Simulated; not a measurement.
**Sn wire along [110], 58 atoms a period, H-terminated: bands by functional**

Wanted: the relaxed geometry and the bands of the Sn wire along [110], 58 atoms a period, H-terminated.

Calculated with an electronic-structure code; DFT PBE, plane waves, PAW; relaxation of a wire's period; PAW set soft_1, in the first sound run; inputs show where later runs differ.

**1. The structure**

The cell holds 82 atoms: 58 Sn and 24 H. Cell: a = 30.433 Å, b = 30.818 Å, c = 4.702 Å, α = 90.0°, β = 90.0°, γ = 90.0°. Vacuum lies along a and b. The structure's axis is c.

**2. Relaxation of atoms and period**

Band widths follow the bond lengths, so the wire is relaxed first. The atoms and the third cell vector are free; the box across stays fixed as vacuum. A Fermi-Dirac smearing is set since the result may be a metal. The pressure printed is a third of the stress's trace over the whole box, vacuum included; only the stress along the axis is relaxed.

File input.yaml:

```yaml
crystal:
  lattice:
    - [30.433, 0.0, 0.0]
    - [0.0, 30.818, 0.0]
    - [0.0, 0.0, 4.7022600949]
  atoms:
    - { symbol: Sn, position: [0.199548614, 0.538143918, 0.0] }
    - { symbol: Sn, position: [0.199548614, 0.690725529, 0.0] }
    - { symbol: H, position: [0.220977229, 0.813381089, 0.0] }
    - { symbol: Sn, position: [0.254176814, 0.614434723, 0.0] }
    - { symbol: Sn, position: [0.254176814, 0.461853112, 0.0] }
    - { symbol: Sn, position: [0.254176814, 0.767016334, 0.0] }
    - { symbol: Sn, position: [0.418061413, 0.538143918, 0.0] }
    - { symbol: Sn, position: [0.418061413, 0.690725529, 0.0] }
    - { symbol: H, position: [0.451260998, 0.889671895, 0.0] }
    - { symbol: Sn, position: [0.472689612, 0.614434723, 0.0] }
    - { symbol: Sn, position: [0.472689612, 0.461853112, 0.0] }
    - { symbol: Sn, position: [0.472689612, 0.767016334, 0.0] }
    - { symbol: Sn, position: [0.636574211, 0.538143918, 0.0] }
    - { symbol: Sn, position: [0.636574211, 0.690725529, 0.0] }
    - { symbol: H, position: [0.669773796, 0.889671895, 0.0] }
    - { symbol: Sn, position: [0.691202411, 0.614434723, 0.0] }
    - { symbol: Sn, position: [0.691202411, 0.461853112, 0.0] }
    - { symbol: Sn, position: [0.691202411, 0.767016334, 0.0] }
    - { symbol: Sn, position: [0.85508701, 0.538143918, 0.0] }
    - { symbol: Sn, position: [0.85508701, 0.690725529, 0.0] }
    - { symbol: H, position: [0.888286595, 0.584508673, 0.0] }
    - { symbol: H, position: [0.888286595, 0.491779163, 0.0] }
    - { symbol: H, position: [0.888286595, 0.644360774, 0.0] }
    - { symbol: H, position: [0.888286595, 0.737090284, 0.0] }
    - { symbol: H, position: [0.111720829, 0.339197552, 0.5] }
    - { symbol: H, position: [0.111720829, 0.431927061, 0.5] }
    - { symbol: H, position: [0.111720829, 0.584508673, 0.5] }
    - { symbol: H, position: [0.111720829, 0.491779163, 0.5] }
    - { symbol: H, position: [0.111720829, 0.644360774, 0.5] }
    - { symbol: H, position: [0.111720829, 0.737090284, 0.5] }
    - { symbol: Sn, position: [0.144920414, 0.385562306, 0.5] }
    - { symbol: Sn, position: [0.144920414, 0.538143918, 0.5] }
    - { symbol: Sn, position: [0.144920414, 0.690725529, 0.5] }
    - { symbol: Sn, position: [0.308805013, 0.309271501, 0.5] }
    - { symbol: Sn, position: [0.308805013, 0.614434723, 0.5] }
    - { symbol: Sn, position: [0.308805013, 0.461853112, 0.5] }
    - { symbol: Sn, position: [0.308805013, 0.767016334, 0.5] }
    - { symbol: H, position: [0.330233628, 0.18661594, 0.5] }
    - { symbol: H, position: [0.330233628, 0.889671895, 0.5] }
    - { symbol: Sn, position: [0.363433213, 0.232980695, 0.5] }
    - { symbol: Sn, position: [0.363433213, 0.385562306, 0.5] }
    - { symbol: Sn, position: [0.363433213, 0.538143918, 0.5] }
    - { symbol: Sn, position: [0.363433213, 0.690725529, 0.5] }
    - { symbol: Sn, position: [0.363433213, 0.84330714, 0.5] }
    - { symbol: Sn, position: [0.527317812, 0.309271501, 0.5] }
    - { symbol: Sn, position: [0.527317812, 0.15668989, 0.5] }
    - { symbol: Sn, position: [0.527317812, 0.614434723, 0.5] }
    - { symbol: Sn, position: [0.527317812, 0.461853112, 0.5] }
    - { symbol: Sn, position: [0.527317812, 0.767016334, 0.5] }
    - { symbol: H, position: [0.548746427, 0.889671895, 0.5] }
    - { symbol: H, position: [0.560517397, 0.110325135, 0.5] }
    - { symbol: Sn, position: [0.581946012, 0.232980695, 0.5] }
    - { symbol: Sn, position: [0.581946012, 0.385562306, 0.5] }
    - { symbol: Sn, position: [0.581946012, 0.538143918, 0.5] }
    - { symbol: Sn, position: [0.581946012, 0.690725529, 0.5] }
    - { symbol: Sn, position: [0.581946012, 0.84330714, 0.5] }
    - { symbol: Sn, position: [0.745830611, 0.309271501, 0.5] }
    - { symbol: Sn, position: [0.745830611, 0.614434723, 0.5] }
    - { symbol: Sn, position: [0.745830611, 0.461853112, 0.5] }
    - { symbol: Sn, position: [0.745830611, 0.767016334, 0.5] }
    - { symbol: H, position: [0.779030196, 0.262906746, 0.5] }
    - { symbol: H, position: [0.779030196, 0.813381089, 0.5] }
    - { symbol: Sn, position: [0.80045881, 0.385562306, 0.5] }
    - { symbol: Sn, position: [0.80045881, 0.538143918, 0.5] }
    - { symbol: Sn, position: [0.80045881, 0.690725529, 0.5] }
    - { symbol: Sn, position: [0.199548614, 0.385562306, 0.0] }
    - { symbol: H, position: [0.220977229, 0.262906746, 0.0] }
    - { symbol: Sn, position: [0.254176814, 0.309271501, 0.0] }
    - { symbol: Sn, position: [0.418061413, 0.232980695, 0.0] }
    - { symbol: Sn, position: [0.418061413, 0.385562306, 0.0] }
    - { symbol: Sn, position: [0.418061413, 0.84330714, 0.0] }
    - { symbol: H, position: [0.439490027, 0.110325135, 0.0] }
    - { symbol: Sn, position: [0.472689612, 0.309271501, 0.0] }
    - { symbol: Sn, position: [0.472689612, 0.15668989, 0.0] }
    - { symbol: Sn, position: [0.636574211, 0.232980695, 0.0] }
    - { symbol: Sn, position: [0.636574211, 0.385562306, 0.0] }
    - { symbol: Sn, position: [0.636574211, 0.84330714, 0.0] }
    - { symbol: H, position: [0.669773796, 0.18661594, 0.0] }
    - { symbol: Sn, position: [0.691202411, 0.309271501, 0.0] }
    - { symbol: Sn, position: [0.85508701, 0.385562306, 0.0] }
    - { symbol: H, position: [0.888286595, 0.339197552, 0.0] }
    - { symbol: H, position: [0.888286595, 0.431927061, 0.0] }
kpoints:
  mp_grid: { grid: [1, 1, 18] }
scf:
  occupations: { method: fermi_dirac, width: 0.05 }
hamiltonian:
  xc: pbe
  pseudopotentials: { kind: paw, paw: { folder: soft_1 } }
relax:
  cell: { fix: [a, b, alpha, beta, gamma] }
  max_steps: 45
  f_tol: 0.03
```

Command:

```bash
$ dft run input.yaml --threads 16 --pin off --max-ram 61440MiB --backend cuda --events-out ev --progress --plain --runs-dir out --max-vram 78GiB
```

Numbers of over 12 decimals in the logs are rounded to 6 here.

What it wrote:

```text
Engine: dft, aarch64-unknown-linux-gnu
Pseudopotentials: kind: paw
Pseudopotential: Sn, paw, valence charge 14, recommended cutoff 420 eV (normal), soft_1/Sn.paw
Pseudopotential: H, paw, valence charge 1, recommended cutoff 420 eV (normal), soft_1/H.paw
Functional definition: PBE
  parameter kappa = 0.804
  parameter beta = 0.066725
  exchange = pbe_x(kappa = kappa, mu = beta*pi^2/3)
  correlation = pbe_c(beta = beta)
[...]
Crystal: 82 atoms, lattice volume = 4410.175 Å³
Basis set: ecut = 420 eV, 86037 PW (Γ), exchange–correlation on 432×432×64 points (8 copies of the dense FFT grid, shifted against one another)
Bands: 502, of which v1, the nominal top of the filled ones, is band 418 counted from 1 (417 counted from 0)
Symmetry: 4 space group operations
Space group: Pma2 (ITA 28), of the structure as read, at distance tolerance 1.6e-4 Å
k-points: 10 of 18
Non-local potential: Sn, projectors of the file, l = 0: 2, l = 1: 2, l = 2: 2, l = 3: 1
Non-local potential: H, projectors of the file, l = 0: 2, l = 1: 1
PAW form: soft (Blöchl's): semilocal exchange-correlation on the pseudo side does not see the compensation charge
PAW one-centre angular grid: Sn, 590 points (default); XC on 64 Gauss nodes
PAW one-centre angular grid: H, 110 points (default); XC on 64 Gauss nodes
Initial density: superposition of atomic densities (neutral atoms: chi_scale 0, normalization atom)
Initial wavefunctions: pseudopotential atomic-orbital guess
[...]
Functional: x = pbe(κ = 0.804, μ = 0.219515), c = pbe(β = 0.066725)
SCF iter   1: F=—  HF=-349786.087829 eV  |F-HF|=—  |Δ(HF+E_count)|=         —  Δρ=2.49e-2  dr2=3.05e1  ethr=3.10e-3  ⟨swp⟩=6.6  Hψ=20637  notcnv=0  defer=233
preconditioner: auto → none  [metal: Δε(μ)=0.107 eV  Ē_g=18.726 eV  σ=0.050 eV  W_gap=0.48  n_scr=690 (ndim 8)  ℏωp=16.2 eV  f_vac=0.444  D(μ)=0.99/eV (n_scr^D=0)  sad-step TF]
SCF iter   2: F=—  HF=-349780.877866 eV  |F-HF|=—  |Δ(HF+E_count)|=    5.21e0  Δρ=1.35e-2  dr2=1.04e1  ethr=3.10e-3  ⟨swp⟩=2.0  Hψ=6652  notcnv=0  defer=537
preconditioner: auto → LDOS  [metal: Δε(μ)=0.106 eV  Ē_g=18.846 eV  σ=0.050 eV  W_gap=0.47  n_scr=690 (ndim 8)  ℏωp=16.2 eV  f_vac=0.450  D(μ)=1.17/eV (n_scr^D=4)  β→1.0]
[...]
SCF 1 converged in 12 iterations: F = -349778.824664 eV  dr2 = 8.25e-8
  greatest PAW one-centre occupation: 0.991 electrons in one spin orbital (limit 2), on the Sn atom at site 32 (counted from 0), in its partial waves of l = 2
relax step   1: F+E_penalty+E_count = -349778.82466364 eV  Δ(F+E_penalty+E_count) = +0.000e0 eV  max|allowed force component| = 2.139e-1 eV/Å  Δτ_max = 0.0000 Å  P = -0.222 GPa  Ω = 4410.175 Å³  fix = [a, b, alpha, beta, gamma]  reactions: a -0.265, b -0.248 GPa  (12 SCF iters, dr2 threshold 1.00e-7 eV, accepted)
[...]
Crystal: 82 atoms, lattice volume = 4402.893 Å³
Basis set: ecut = 420 eV, 85941 PW (Γ), exchange–correlation on 432×432×64 points (8 copies of the dense FFT grid, shifted against one another)
[...]
SCF 2 converged in 9 iterations: F = -349778.715886 eV  dr2 = 8.80e-7
  greatest PAW one-centre occupation: 0.991 electrons in one spin orbital (limit 2), on the Sn atom at site 9 (counted from 0), in its partial waves of l = 2
relax step   2: F+E_penalty+E_count = -349778.71588639 eV  Δ(F+E_penalty+E_count) = +1.088e-1 eV  max|allowed force component| = 8.304e-1 eV/Å  Δτ_max = 0.1938 Å  P = +0.141 GPa  Ω = 4402.893 Å³  energy of the carried Pulay correction = +5.245e-4 eV  fix = [a, b, alpha, beta, gamma]  (9 SCF iters, dr2 threshold 2.86e-6 eV, rejected (line search))
[...]
Crystal: 82 atoms, lattice volume = 4406.883 Å³
[...]
SCF 3 converged in 13 iterations: F = -349778.995450 eV  dr2 = 1.15e-10
relax step   3: F+E_penalty+E_count = -349778.99545031 eV  Δ(F+E_penalty+E_count) = -1.708e-1 eV  max|allowed force component| = 7.805e-2 eV/Å  Δτ_max = 0.0950 Å  P = -0.080 GPa  Ω = 4406.883 Å³  energy of the carried Pulay correction = +2.370e-4 eV  fix = [a, b, alpha, beta, gamma]  reactions: a -0.125, b -0.077 GPa  (13 SCF iters, accepted)
[...]
relax step   4: F+E_penalty+E_count = -349779.04078816 eV  Δ(F+E_penalty+E_count) = -4.534e-2 eV  max|allowed force component| = 4.300e-2 eV/Å  Δτ_max = 0.1000 Å  P = -0.043 GPa  Ω = 4407.647 Å³  energy of the carried Pulay correction = +1.820e-4 eV  fix = [a, b, alpha, beta, gamma]  reactions: a -0.069, b -0.040 GPa  (9 SCF iters, dr2 threshold 3.81e-7 eV, accepted)
[...]
relax step   5: F+E_penalty+E_count = -349779.08034380 eV  Δ(F+E_penalty+E_count) = -3.956e-2 eV  max|allowed force component| = 4.692e-2 eV/Å  Δτ_max = 0.1430 Å  P = -0.004 GPa  Ω = 4409.175 Å³  energy of the carried Pulay correction = +7.202e-5 eV  fix = [a, b, alpha, beta, gamma]  reactions: a -0.017, b +0.004 GPa  (10 SCF iters, dr2 threshold 1.16e-7 eV, accepted)
[...]
relax step   6: F+E_penalty+E_count = -349779.09773249 eV  Δ(F+E_penalty+E_count) = -1.739e-2 eV  max|allowed force component| = 2.877e-2 eV/Å  Δτ_max = 0.1075 Å  P = +0.001 GPa  Ω = 4410.733 Å³  energy of the carried Pulay correction = -4.012e-5 eV  fix = [a, b, alpha, beta, gamma]  reactions: a -0.007, b +0.015 GPa  (9 SCF iters, dr2 threshold 1.38e-7 eV, accepted)
[...]
relax step   7: F+E_penalty+E_count = -349779.10263737 eV  Δ(F+E_penalty+E_count) = -4.905e-3 eV  max|allowed force component| = 1.106e-1 eV/Å  Δτ_max = 0.1903 Å  P = -0.010 GPa  Ω = 4410.010 Å³  energy of the carried Pulay correction = +1.193e-5 eV  fix = [a, b, alpha, beta, gamma]  reactions: a -0.011, b -0.027 GPa  (13 SCF iters, accepted)
[...]
relax step   8: F+E_penalty+E_count = -349779.10800918 eV  Δ(F+E_penalty+E_count) = -5.372e-3 eV  max|allowed force component| = 3.505e-2 eV/Å  Δτ_max = 0.0388 Å  P = -0.008 GPa  Ω = 4410.081 Å³  energy of the carried Pulay correction = +6.775e-6 eV  fix = [a, b, alpha, beta, gamma]  reactions: a -0.014, b -0.005 GPa  (9 SCF iters, dr2 threshold 7.65e-7 eV, accepted)
[...]
relax step   9: F+E_penalty+E_count = -349779.10915631 eV  Δ(F+E_penalty+E_count) = -1.147e-3 eV  max|allowed force component| = 6.278e-3 eV/Å  Δτ_max = 0.0208 Å  P = -0.003 GPa  Ω = 4410.909 Å³  energy of the carried Pulay correction = -5.279e-5 eV  fix = [a, b, alpha, beta, gamma]  reactions: a -0.005, b +0.000 GPa  (8 SCF iters, dr2 threshold 7.68e-8 eV, accepted)
[...]
relax step  10: F+E_penalty+E_count = -349779.10922557 eV  Δ(F+E_penalty+E_count) = -6.926e-5 eV  max|allowed force component| = 6.278e-3 eV/Å  Δτ_max = 0.0000 Å  P = -0.003 GPa  Ω = 4410.909 Å³  fix = [a, b, alpha, beta, gamma]  reactions: a -0.005, b +0.000 GPa  stress off target by 3.59e-3 GPa on what of the cell is left free  SCF on the basis re-selected at this cell (its energy is not comparable with the rows above)  (7 SCF iters)
[...]
- { symbol: Sn, position: [0.852369, 0.699143, 9.750185710868603e-19] }
    - { symbol: H, position: [0.887747, 0.583344, 1.926886953393799e-19] }
    - { symbol: H, position: [0.887811, 0.493164, 1.6942745710090574e-19] }
    - { symbol: H, position: [0.895054, 0.661890, -2.4327782086240288e-18] }
    - { symbol: H, position: [0.876417, 0.750243, 4.263119128631385e-18] }
    - { symbol: H, position: [0.123109, 0.326426, 0.5] }
    - { symbol: H, position: [0.104326, 0.414727, 0.5] }
    - { symbol: H, position: [0.112253, 0.583344, 0.5] }
    - { symbol: H, position: [0.112189, 0.493164, 0.5] }
    - { symbol: H, position: [0.104946, 0.661890, 0.5] }
    - { symbol: H, position: [0.123583, 0.750243, 0.5] }
    - { symbol: Sn, position: [0.147091, 0.377559, 0.5] }
    - { symbol: Sn, position: [0.146369, 0.538230, 0.5] }
    - { symbol: Sn, position: [0.147631, 0.699143, 0.5] }
    - { symbol: Sn, position: [0.309805, 0.309732, 0.5] }
    - { symbol: Sn, position: [0.308055, 0.614700, 0.5] }
    - { symbol: Sn, position: [0.307998, 0.461541, 0.5] }
    - { symbol: Sn, position: [0.310391, 0.766807, 0.5] }
    - { symbol: H, position: [0.332061, 0.188860, 0.5] }
    - { symbol: H, position: [0.332213, 0.887574, 0.5] }
    - { symbol: Sn, position: [0.365315, 0.235002, 0.5] }
    - { symbol: Sn, position: [0.363557, 0.385902, 0.5] }
    - { symbol: Sn, position: [0.362304, 0.538083, 0.5] }
    - { symbol: Sn, position: [0.363642, 0.690246, 0.5] }
    - { symbol: Sn, position: [0.365570, 0.841579, 0.5] }
    - { symbol: Sn, position: [0.527313, 0.309656, 0.5] }
    - { symbol: Sn, position: [0.526376, 0.158243, 0.5] }
    - { symbol: Sn, position: [0.527378, 0.613606, 0.5] }
    - { symbol: Sn, position: [0.527389, 0.462242, 0.5] }
    - { symbol: Sn, position: [0.527190, 0.765762, 0.5] }
    - { symbol: H, position: [0.547937, 0.886939, 0.5] }
    - { symbol: H, position: [0.560013, 0.112441, 0.5] }
    - { symbol: Sn, position: [0.581174, 0.233374, 0.5] }
    - { symbol: Sn, position: [0.581786, 0.385983, 0.5] }
    - { symbol: Sn, position: [0.582804, 0.537952, 0.5] }
    - { symbol: Sn, position: [0.581784, 0.689805, 0.5] }
    - { symbol: Sn, position: [0.581683, 0.841224, 0.5] }
    - { symbol: Sn, position: [0.743591, 0.311606, 0.5] }
    - { symbol: Sn, position: [0.746671, 0.614633, 0.5] }
    - { symbol: Sn, position: [0.746776, 0.461699, 0.5] }
    - { symbol: Sn, position: [0.742984, 0.764902, 0.5] }
    - { symbol: H, position: [0.776447, 0.265186, 0.5] }
    - { symbol: H, position: [0.775839, 0.811323, 0.5] }
    - { symbol: Sn, position: [0.800525, 0.385215, 0.5] }
    - { symbol: Sn, position: [0.800566, 0.538215, 0.5] }
    - { symbol: Sn, position: [0.800010, 0.691397, 0.5] }
    - { symbol: Sn, position: [0.199475, 0.385215, 0] }
    - { symbol: H, position: [0.223553, 0.265186, -9.266508857361088e-19] }
    - { symbol: Sn, position: [0.256409, 0.311606, -8.031964426133872e-19] }
    - { symbol: Sn, position: [0.418826, 0.233374, -2.7618618251137327e-19] }
    - { symbol: Sn, position: [0.418214, 0.385983, 0] }
    - { symbol: Sn, position: [0.418317, 0.841224, 0] }
    - { symbol: H, position: [0.439987, 0.112441, -1.8005642797283546e-19] }
    - { symbol: Sn, position: [0.472687, 0.309656, 0] }
    - { symbol: Sn, position: [0.473624, 0.158243, -3.3720600519637656e-19] }
    - { symbol: Sn, position: [0.634685, 0.235002, 6.774641560618755e-19] }
    - { symbol: Sn, position: [0.636443, 0.385902, 0] }
    - { symbol: Sn, position: [0.634430, 0.841579, 7.691418864920719e-19] }
    - { symbol: H, position: [0.667939, 0.188860, 6.577278747078493e-19] }
    - { symbol: Sn, position: [0.690195, 0.309732, 3.606013959533009e-19] }
    - { symbol: Sn, position: [0.852909, 0.377559, 7.811936331645251e-19] }
    - { symbol: H, position: [0.876891, 0.326426, 4.092830593358767e-18] }
    - { symbol: H, position: [0.895674, 0.414727, -2.6553550240635796e-18] }
```

Run time: 81 s. Hardware: 1 × NVIDIA GB200 with 16 threads of Arm Neoverse V2, shared host; peak memory 2.4 GiB; 6.2 min of CPU time.

The steps of the relaxation:

```
step  energy less that of the first step (eV)  largest force component (eV/Å)  pressure (GPa)  volume (Å³)
   1                                   0.0000                          0.2139           -0.22      4410.18
   2                                   0.1088                          0.8304            0.14      4402.89
   3                                  -0.1708                          0.0780           -0.08      4406.88
   4                                  -0.2161                          0.0430           -0.04      4407.65
   5                                  -0.2557                          0.0469            0.00      4409.17
   6                                  -0.2731                          0.0288            0.00      4410.73
   7                                  -0.2780                          0.1106           -0.01      4410.01
   8                                  -0.2833                          0.0350           -0.01      4410.08
   9                                  -0.2845                          0.0063            0.00      4410.91
  10                                  -0.2846                          0.0063            0.00      4410.91
```

Relaxation step 2 was tried and not accepted.

The run keeps the 4 symmetry operations that it works with, so distortions that break them were not tested.

```
cell as run  before  after  change
      c (Å)   4.702  4.703  +0.0 %
```

The atoms that moved most (Å, along periodic axes as changes of fractional coordinates times the final cell, across vacuum about the mean position):

```
atom      dx      dy     dz  length
 H23   0.206   0.540  0.000   0.578
 H29  -0.206   0.540  0.000   0.578
 H82   0.225  -0.530  0.000   0.576
 H26  -0.225  -0.530  0.000   0.576
 H30   0.361   0.405  0.000   0.543
 H24  -0.361   0.405  0.000   0.543
 H25   0.347  -0.394  0.000   0.525
 H81  -0.347  -0.394  0.000   0.525
```

Numbers from this step:

```
energy at zero smearing    : -349779.1052 eV
cell length along the wire : 4.703 Å
```

The cell's length comes to 4.703 Å with spin left out.

[end of part 1 of 2]

[Logs are printed without paths, hosts, clocks, repeated set-up lines and the standing remarks that a program may print on its own settings, such as how far it seeks lower states.]

[Hosts, paths, dates, database ids (printed as entryN), source tags and the programs' standing remarks are cut or masked in the printed files.]
